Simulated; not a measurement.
# Ga2SSe monolayer in a perpendicular field, part 3 of 3

Aim: how the Ga2SSe monolayer screens a field along its normal, and what the field does to its bands. A positive field points along +c.

Plane-wave DFT, RPBE-D3(BJ), built-in PAW.

So far, gap on the k-mesh (eV): step 2 (relaxation) 1.99; step 5 (atoms held, field -0.1 V/Å) 1.98; step 6 (single point, field 0.2 V/Å) 2.03; step 7 (atoms held, field -0.2 V/Å) 1.96; step 8 (single point, field 0.35 V/Å) 2.05.

## Step 9: Response, atoms held

This step: plane-wave DFT, RPBE-D3(BJ), built-in PAW; response to a field along the normal, atoms held.

The dipoles give the slope, and the difference of two potentials shows where the field is screened.

This step gave:

* equivalent conductor thickness p/(ε₀AE): 6.620 Å
* distance between the outer atoms: 4.773 Å

Dipole of the cell against applied field:

| applied field (V/Å) | dipole of the cell (e·Å) |
| --- | --- |
| -0.200 | -0.0941 |
| -0.100 | -0.0551 |
| 0.000 | -0.0161 |
| 0.100 | 0.0229 |
| 0.200 | 0.0619 |
| 0.350 | 0.121 |

Local field over the applied field, running mean. From the potentials at -0.1 and 0.1 V/Å; running mean over 2.5 Å. Local field over applied field against z:

z (Å), local field over applied field and a bar:
```
      4.5      0.998 ##############################
      5.0      0.995 ##############################
      5.5      0.985 ##############################
      6.0      0.961 #############################
      6.5      0.903 ###########################
      7.0      0.789 #######################
      7.5      0.625 ##################
      8.0      0.444 ############
      8.5      0.268 ######
      9.0      0.133 ##
      9.5      0.075 
     10.0      0.069 
     10.5      0.079 
     11.0      0.110 #
     11.5      0.130 ##
     12.0      0.111 #
     12.5      0.093 #
     13.0      0.098 #
     13.5      0.134 ##
     14.0      0.235 #####
     14.5      0.397 ###########
     15.0      0.577 ################
     15.5      0.747 ######################
     16.0      0.879 ##########################
     16.5      0.951 ############################
     17.0      0.982 #############################
     17.5      0.994 ##############################
     18.0      0.998 ##############################
     18.5      0.999 ##############################
```

Electrons, planar mean, per unit field. The induced electron density by z:

z (Å), induced electron density (e/Å³ per V/Å) and a bar from the least value:
```
      4.5    0.00001 ##############
      5.0    0.00002 ##############
      5.5    0.00007 ###############
      6.0    0.00019 ###############
      6.5    0.00049 ################
      7.0    0.00117 ###################
      7.5    0.00260 #########################
      8.0    0.00367 ##############################
      8.5    0.00186 ######################
      9.0    0.00079 ##################
      9.5    0.00031 ################
     10.0   -0.00100 ##########
     10.5   -0.00100 ##########
     11.0    0.00079 ##################
     11.5   -0.00019 ##############
     12.0   -0.00077 ###########
     12.5    0.00131 ####################
     13.0    0.00067 #################
     13.5   -0.00074 ###########
     14.0   -0.00123 #########
     14.5   -0.00336 
     15.0   -0.00314 #
     15.5   -0.00152 ########
     16.0   -0.00062 ############
     16.5   -0.00024 #############
     17.0   -0.00008 ##############
     17.5   -0.00003 ##############
     18.0   -0.00001 ##############
     18.5    0.00000 ##############
```

The smaller of the gaps on the path and on the k-mesh, counted as 0 under 0.03 eV. Table of gap by applied field:

| applied field (V/Å) | gap (eV) |
| --- | --- |
| -0.200 | 1.96 |
| -0.100 | 1.98 |
| 0.000 | 1.99 |
| 0.100 | 2.01 |
| 0.200 | 2.03 |
| 0.350 | 2.05 |

By hand: between -0.1 and 0.1 V/Å the dipole changes by 0.07801 e·Å, a slope of 0.3901 e·Å²/V. A perfect conductor of thickness t has p = ε₀AEt, so t = 180.95 × 0.3901 / 10.662 = 6.62 Å (e/ε₀ = 180.95 V·Å, A in Å²).

The induced dipole is that of a conductor 6.62 Å thick.

## Step 10: Field on, atoms free, field 0.1 V/Å

This step: plane-wave DFT, RPBE-D3(BJ), built-in PAW.

Now the atoms may follow the field. A weak field makes forces of meV/Å to tens of meV/Å, so the force tolerance is set well below the usual one.

File input.yaml:

```yaml
crystal:
  lattice:
    - [3.5088393937, 0.0, 0.0]
    - [-1.7544196969, 3.0387440528, 0.0]
    - [0.0, 0.0, 22.7725932242]
  atoms:
    - { symbol: Se, position: [0.3333333333, 0.6666666667, 0.3952119072] }
    - { symbol: Ga, position: [0.0, 0.0, 0.4511714395] }
    - { symbol: Ga, position: [0.0, 0.0, 0.5559682955] }
    - { symbol: S, position: [0.3333333333, 0.6666666667, 0.6047880928] }
kpoints:
  mp_grid: { grid: [12, 12, 1] }
hamiltonian:
  xc: rpbe
  dispersion: d3bj
scf:
  occupations: { method: fermi_dirac, width: 0.02585 }
  convergence: { dr2_threshold: 1.0e-10 }
efield:
  axis: 3
  dipole_correction: true
  ramp_position: 0.97
  ramp_width: 0.06
  amplitude: 0.1
relax:
  f_tol: 0.001
  max_steps: 60
output:
  write_potential: true
  write_density: true
  volumetric_format: npy
```

On the command line:

```sh
> dft run input.yaml --threads 4 --pin off --max-ram 6144MiB --backend cpu --events-out ev --progress --plain --runs-dir out
```

Numbers of over 12 decimals in the logs are rounded to 6 here.

Output:

```text
[...]
Crystal: 4 atoms, lattice volume = 242.812 Å³
Basis set: ecut = 420 eV, 4703 PW (Γ), exchange–correlation on 48×48×320 points (8 copies of the dense FFT grid, shifted against one another)
Bands: 29, of which v1, the nominal top of the filled ones, is band 24 counted from 1 (23 counted from 0)
Symmetry: 6 space group operations
[...]
k-points: 19 of 144 (time reversal used)
[...]
SCF iter   1: F=—  HF=-13965.151663 eV  |F-HF|=—  |Δ(HF+E_count)|=         —  Δρ=2.38e-2  dr2=1.53e0  ethr=3.10e-3  p=0.042 e·Å  D=3.10e-2 V/Å  ΔV_dip=-0.71 eV  dr2_dipole=6.73e-3  V_vac-E_F(+/−)=6.14/4.79 eV  ⟨swp⟩=8.4  Hψ=2921  notcnv=0
[...]
SCF iter  14: F=-13964.814017 eV  HF=-13964.814017 eV  |F-HF|=4.18e-11  |Δ(HF+E_count)|=  8.37e-11  Δρ=1.29e-7  dr2=5.11e-11  ethr=1.00e-12  p=0.023 e·Å  D=1.71e-2 V/Å  ΔV_dip=-0.39 eV  dr2_dipole=5.79e-13  V_vac-E_F(+/−)=5.32/3.64 eV  ⟨swp⟩=6.0  Hψ=3267  notcnv=0
SCF 1 converged in 14 iterations: F = -13964.814017 eV  dr2 = 5.11e-11
[...]
relax step   1: F+E_penalty+E_count = -13964.81401711 eV  Δ(F+E_penalty+E_count) = +0.000e0 eV  max|allowed force component| = 1.842e-2 eV/Å  Δτ_max = 0.0000 Å  (14 SCF iters, accepted)
[...]
SCF iter   7: F=-13964.814044 eV  HF=-13964.814044 eV  |F-HF|=3.64e-11  |Δ(HF+E_count)|=  9.70e-10  Δρ=2.00e-7  dr2=6.21e-11  ethr=1.00e-12  p=0.023 e·Å  D=1.74e-2 V/Å  ΔV_dip=-0.40 eV  dr2_dipole=6.37e-13  V_vac-E_F(+/−)=5.31/3.64 eV  ⟨swp⟩=7.7  Hψ=3307  notcnv=0
SCF 2 converged in 7 iterations: F = -13964.814044 eV  dr2 = 6.21e-11
relax step   2: F+E_penalty+E_count = -13964.81404374 eV  Δ(F+E_penalty+E_count) = -2.663e-5 eV  max|allowed force component| = 2.589e-3 eV/Å  Δτ_max = 0.0009 Å  (7 SCF iters, accepted)
SCF iter   1: F=—  HF=-13964.814043 eV  |F-HF|=—  |Δ(HF+E_count)|=         —  Δρ=6.52e-6  dr2=2.46e-7  ethr=1.77e-8  p=0.023 e·Å  D=1.74e-2 V/Å  ΔV_dip=-0.40 eV  dr2_dipole=1.39e-8  V_vac-E_F(+/−)=5.31/3.64 eV  ⟨swp⟩=2.0  Hψ=983  notcnv=0  defer=19
[...]
SCF iter   6: F=-13964.814044 eV  HF=-13964.814044 eV  |F-HF|=4.91e-11  |Δ(HF+E_count)|=  3.89e-10  Δρ=1.06e-7  dr2=2.87e-11  ethr=1.00e-12  p=0.023 e·Å  D=1.75e-2 V/Å  ΔV_dip=-0.40 eV  dr2_dipole=1.75e-12  V_vac-E_F(+/−)=5.31/3.64 eV  ⟨swp⟩=7.5  Hψ=3190  notcnv=0
SCF 3 converged in 6 iterations: F = -13964.814044 eV  dr2 = 2.87e-11
relax step   3: F+E_penalty+E_count = -13964.81404417 eV  Δ(F+E_penalty+E_count) = -4.271e-7 eV  max|allowed force component| = 2.750e-5 eV/Å  Δτ_max = 0.0002 Å  (6 SCF iters, accepted)
[...]
the band table was solved once a step of the walk had ended and its energy, with any forces and stress, was formed, with the checks that follow a solve (3041 applications of the Hamiltonian). They found nothing against the state; the energy, forces and stress were not computed again (output.eigenvalues in the input reference)
SCF converged after 6 iterations
Free energy (F): -13964.814044 eV
[...]
Internal energy: -13964.814044 eV  (E = F + TS)
E sigma→0 (E₀):  -13964.814044 eV
Fermi energy:    0.048757 eV
Dipole field:    D = 0.017456 V/Å  (p = 0.023423 e·Å, saw-weighted, corrected)
Work function:   not extracted (applied field tilts the vacuum); planar V_es + V_field profile in the machine report
[...]
--- Forces (eV/Å), atoms counted from 1 ---
  atom   1  Se     0.00000000     0.00000000     0.00000965
  atom   2  Ga    -0.00000000    -0.00000000    -0.00002144
  atom   3  Ga    -0.00000000     0.00000000     0.00002857
  atom   4  S      0.00000000     0.00000000    -0.00001253
  max |Σ_I F_I| component: 4.25e-6 eV/Å
--- Band table (eV; the first three rows and the last of 19) ---
  k-point 0: bands = [... 20 lower, -2.0965, -1.7778, -0.9528, -0.9528, 1.8090, 3.0157, 3.7709, 4.3285, ... 1 higher]
  k-point 1: bands = [... 20 lower, -2.2129, -1.7780, -1.5636, -1.1015, 2.1882, 3.3825, 3.8064, 4.1005, ... 1 higher]
  k-point 2: bands = [... 20 lower, -2.8862, -2.5045, -1.6394, -1.4627, 2.5957, 2.8648, 4.0413, 4.5112, ... 1 higher]
  k-point 18: bands = [... 20 lower, -5.0491, -3.6764, -2.9765, -2.9474, 1.0504, 2.5531, 3.4259, 4.1157, ... 1 higher]
--- Relaxed structure (3 steps of the walk, 3 accepted, 0 SCFs on fresh bases) ---
  F+E_penalty+E_count = -13964.81404417 eV   max|allowed force component| = 2.750e-5 eV/Å
  atoms:
    - { symbol: Se, position: [0.333333, 0.666667, 0.395191] }
    - { symbol: Ga, position: [0, -3.701277878230577e-17, 0.451210] }
    - { symbol: Ga, position: [0, -3.701184083310345e-17, 0.556000] }
    - { symbol: S, position: [0.333333, 0.666667, 0.604739] }
```

Elapsed: 23 s, on 4 threads of Arm Neoverse N1, shared host; peak memory 0.54 GiB; 68 s of CPU time.

Hardly anything moved in the relaxation; the energy changed by under 0.2 meV an atom.

This step gave:

| Item | Value |
| --- | --- |
| gap on the k-mesh | 2.003 eV |
| dipole along the normal | 0.02342 e·Å |

The relaxation took 3 steps and lowered the energy by 2.7e-5 eV; the largest force on the free atoms ends at 2.8e-5 eV/Å.

The dipole is 0.0234 e·Å, 0.0395 e·Å from its value without field, and the gap on the mesh 2.003 eV.

## Step 11: Field on, atoms free, field -0.1 V/Å

The opposite sign, again from the field-free geometry; the difference of the two cancels what relaxes without a field.

input.yaml, as its differences from that of step 10:

```diff
@@ -23,3 +23,3 @@
   ramp_width: 0.06
-  amplitude: 0.1
+  amplitude: -0.1
 relax:
```

Output:

```text
[...]
Crystal: 4 atoms, lattice volume = 242.812 Å³
Basis set: ecut = 420 eV, 4703 PW (Γ), exchange–correlation on 48×48×320 points (8 copies of the dense FFT grid, shifted against one another)
Bands: 29, of which v1, the nominal top of the filled ones, is band 24 counted from 1 (23 counted from 0)
Symmetry: 6 space group operations
[...]
--- Relaxed structure (3 steps of the walk, 3 accepted, 0 SCFs on fresh bases) ---
  F+E_penalty+E_count = -13964.81727193 eV   max|allowed force component| = 4.977e-5 eV/Å
  atoms:
    - { symbol: Se, position: [0.333333, 0.666667, 0.395242] }
    - { symbol: Ga, position: [0, -3.700365240402388e-17, 0.451144] }
    - { symbol: Ga, position: [0, -3.7001293925697805e-17, 0.555924] }
    - { symbol: S, position: [0.333333, 0.666667, 0.604830] }
[key lines of the parts left out:]
SCF converged after 6 iterations
Free energy (F): -13964.817272 eV
Fermi energy:    0.070106 eV
Dipole field:    D = -0.041506 V/Å  (p = -0.055696 e·Å, saw-weighted, corrected)
```

It took 24 s on 4 threads; peak memory 0.54 GiB.

Hardly anything moved in the relaxation; the energy changed by under 0.2 meV an atom.

This step gave:

| Quantity | Value |
| --- | --- |
| gap on the k-mesh | 1.982 eV |
| dipole along the normal | -0.05570 e·Å |

The relaxation took 3 steps and lowered the energy by 2.9e-5 eV; the largest force on the free atoms ends at 5.0e-5 eV/Å.

The dipole is -0.0557 e·Å, -0.0396 e·Å from its value without field, and the gap on the mesh 1.982 eV.

## Step 12: Response, atoms relaxed

This step: plane-wave DFT, RPBE-D3(BJ), built-in PAW; response to a field along the normal, atoms relaxed.

The same analysis on the two relaxed runs holds the ionic part too; their mesh is coarser, so small differences from the held value can come from that.

This step gave:

| Quantity | Value |
| --- | --- |
| equivalent conductor thickness p/(ε₀AE) | 6.714 Å |

The dipole of the cell by applied field:

| applied field (V/Å) | dipole of the cell (e·Å) |
| --- | --- |
| -0.1000 | -0.0557 |
| 0.1000 | 0.0234 |

Local field over the applied field, running mean. From the potentials at -0.1 and 0.1 V/Å; running mean over 2.5 Å. Local field over applied field against z:

z (Å), local field over applied field and a bar:
```
      4.5      0.998 ##############################
      5.0      0.995 ##############################
      5.5      0.985 ##############################
      6.0      0.960 #############################
      6.5      0.896 ###########################
      7.0      0.769 #######################
      7.5      0.633 ###################
      8.0      0.476 ##############
      8.5      0.323 #########
      9.0      0.149 ####
      9.5      0.068 ##
     10.0      0.034 #
     10.5      0.055 #
     11.0      0.051 #
     11.5      0.062 #
     12.0      0.014 
     12.5      0.053 #
     13.0      0.093 ##
     13.5      0.126 ###
     14.0      0.262 ########
     14.5      0.485 ##############
     15.0      0.606 ##################
     15.5      0.707 #####################
     16.0      0.855 ##########################
     16.5      0.947 ############################
     17.0      0.981 #############################
     17.5      0.994 ##############################
     18.0      0.998 ##############################
     18.5      0.999 ##############################
```

The induced electron density oscillates, so the rows of the table below give means over windows of 0.85 Å about each position, cut where the curve ends. Its maxima inside the range that stand out by 2 % of the span (Å: e/Å³ per V/Å): 8.82: 0.0211, 9.68: -0.00983, 10.53: 0.0272, 12.95: 0.0355. Its minima: 9.25: -0.0223, 10.11: -0.0309, 12.38: -0.0298, 14.52: -0.00727.

Electrons, planar mean, per unit field. Table of induced electron density by z; means over each step:

| z (Å) | induced electron density (e/Å³ per V/Å) |
| --- | --- |
| 4.55 | 9.9e-6 |
| 5.40 | 6.5e-5 |
| 6.25 | 3.5e-4 |
| 7.10 | 0.00166 |
| 7.95 | 0.00507 |
| 8.80 | 0.00722 |
| 9.65 | -0.0176 |
| 10.50 | 0.00715 |
| 11.35 | 6.5e-4 |
| 12.20 | -0.0134 |
| 13.05 | 0.0179 |
| 13.90 | -0.00126 |
| 14.75 | -0.00578 |
| 15.60 | -0.00166 |
| 16.45 | -3.1e-4 |
| 17.30 | -5.1e-5 |
| 18.15 | -7.1e-6 |

The induced dipole is that of a conductor 6.71 Å thick.

## Step 13: Varying the input

This step: plane-wave DFT, RPBE-D3(BJ), built-in PAW.

A run with a changed input: it repeats the earlier run at 0.1 V/Å with basis.ecutwfc to 350 eV.

input.yaml, as its differences from that of step 11:

```diff
@@ -11,3 +11,6 @@
 kpoints:
-  mp_grid: { grid: [12, 12, 1] }
+  mp_grid: { grid: [18, 18, 1] }
+  band_path:
+    path: [[0, 0, 0], [0.5, 0, 0], [0.33333333, 0.33333333, 0], [0, 0, 0]]
+    npoints: 16
 hamiltonian:
@@ -23,6 +26,3 @@
   ramp_width: 0.06
-  amplitude: -0.1
-relax:
-  f_tol: 0.001
-  max_steps: 60
+  amplitude: 0.1
 output:
@@ -31 +31,3 @@
   volumetric_format: npy
+basis:
+  ecutwfc: "350 eV"
```

Output:

```text
Warning: basis.ecutwfc = 350 eV is below the records' recommended 420 eV, and the density's cutoff is lower with it unless basis.ecutrho_ratio is high enough to keep the records' density cutoff: compare with a run at a higher cutoff
[...]
Crystal: 4 atoms, lattice volume = 242.812 Å³
Basis set: ecut = 350 eV, 3657 PW (Γ)
Bands: 29, of which v1, the nominal top of the filled ones, is band 24 counted from 1 (23 counted from 0)
Symmetry: 6 space group operations
[...]
k-points: 37 of 324 (time reversal used)
[...]
SCF iter   1: F=—  HF=-13965.134742 eV  |F-HF|=—  |Δ(HF+E_count)|=         —  Δρ=2.38e-2  dr2=1.53e0  ethr=3.10e-3  p=0.042 e·Å  D=3.10e-2 V/Å  ΔV_dip=-0.71 eV  dr2_dipole=6.68e-3  V_vac-E_F(+/−)=6.14/4.79 eV  ⟨swp⟩=8.4  Hψ=5655  notcnv=0
[...]
SCF iter  14: F=-13964.797534 eV  HF=-13964.797534 eV  |F-HF|=7.64e-11  |Δ(HF+E_count)|=  5.09e-11  Δρ=1.15e-7  dr2=3.41e-11  ethr=1.00e-12  p=0.023 e·Å  D=1.71e-2 V/Å  ΔV_dip=-0.39 eV  dr2_dipole=9.28e-13  V_vac-E_F(+/−)=5.31/3.64 eV  ⟨swp⟩=8.6  Hψ=3267  notcnv=0
SCF 1 converged in 14 iterations: F = -13964.797534 eV  dr2 = 3.41e-11
[...]
SCF converged after 14 iterations
Free energy (F): -13964.797534 eV
[...]
Internal energy: -13964.797534 eV  (E = F + TS)
E sigma→0 (E₀):  -13964.797534 eV
Fermi energy:    0.045147 eV
Dipole field:    D = 0.017056 V/Å  (p = 0.022887 e·Å, saw-weighted, corrected)
Work function:   not extracted (applied field tilts the vacuum); planar V_es + V_field profile in the machine report
[...]
--- Band table (eV; the first three rows and the last of 37) ---
  k-point 0: bands = [... 20 lower, -2.0871, -1.7788, -0.9613, -0.9613, 1.8101, 3.0147, 3.7633, 4.3327, ... 1 higher]
  k-point 1: bands = [... 20 lower, -2.1402, -1.7570, -1.2759, -1.0295, 2.0024, 3.2289, 3.8122, 4.1464, ... 1 higher]
  k-point 2: bands = [... 20 lower, -2.2868, -2.0650, -1.6632, -1.2147, 2.3808, 3.3345, 3.8255, 4.2233, ... 1 higher]
  k-point 36: bands = [... 20 lower, -5.0553, -3.6754, -2.9774, -2.9496, 1.0497, 2.5520, 3.4252, 4.1148, ... 1 higher]
```

Wall time 22 s (4 threads); peak memory 0.56 GiB.

| quantity | this run | earlier run | difference |
| --- | --- | --- | --- |
| dipole along the normal (e·Å) | 0.02289 | 0.02289 | -2.0e-6 |
| gap along the path (eV) | 2.011 | 2.011 | 3.9e-4 |
| smallest direct gap along the path (eV) | 2.771 | 2.772 | -0.0010 |
| gap on the k-mesh (eV) | 2.011 | 2.011 | 3.9e-4 |

Nothing in the table moves by 0.01 in its unit (for the dipole 0.5 % and 5e-5 e·Å).

The change did no harm here.

## Step 14: Outcome

| Item | Value |
| --- | --- |
| gap without field | 1.99 eV |
| ionisation energy, upper face | 5.62 eV |
| electron affinity, upper face | 3.63 eV |
| step between the vacuum levels | 0.274 eV |
| equivalent conductor thickness, atoms held | 6.62 Å |
| equivalent conductor thickness, atoms relaxed | 6.71 Å |

In words: The induced dipole equals that of a perfect conductor 6.62 Å thick, while the outer atoms lie 4.77 Å apart; an out-of-plane ε follows only once a thickness t is chosen, by 1 − 1/ε = 6.62 Å / t. The two faces differ: the vacuum level above lies 0.27 eV higher than the one below. The gap goes from 1.99 eV to 2.05 eV at 0.35 V/Å. Letting the atoms follow the field adds 0.09 Å to the equivalent conductor thickness: the ionic part of the response. Semilocal functionals give gaps that are too small, and excitons are not included. Spin-orbit coupling is left out. RPBE with D3(BJ) overbinds, and the relaxed cell is some per cent too small. With this functional, D3(BJ) tends to leave the relaxed cell short of measured lattice constants, by some per cent.

[Logs are printed without paths, hosts, clocks, repeated set-up lines and the standing remarks that a program may print on its own settings, such as how far it seeks lower states.]

[Hosts, paths, dates, database ids (printed as entryN), source tags and the programs' standing remarks are cut or masked in the printed files.]

[Maps of the electrostatic potential energy from the program leave out the sawtooth potential of an applied field or a dipole correction, so their vacuum need not be flat; planar profiles and work functions include it.]
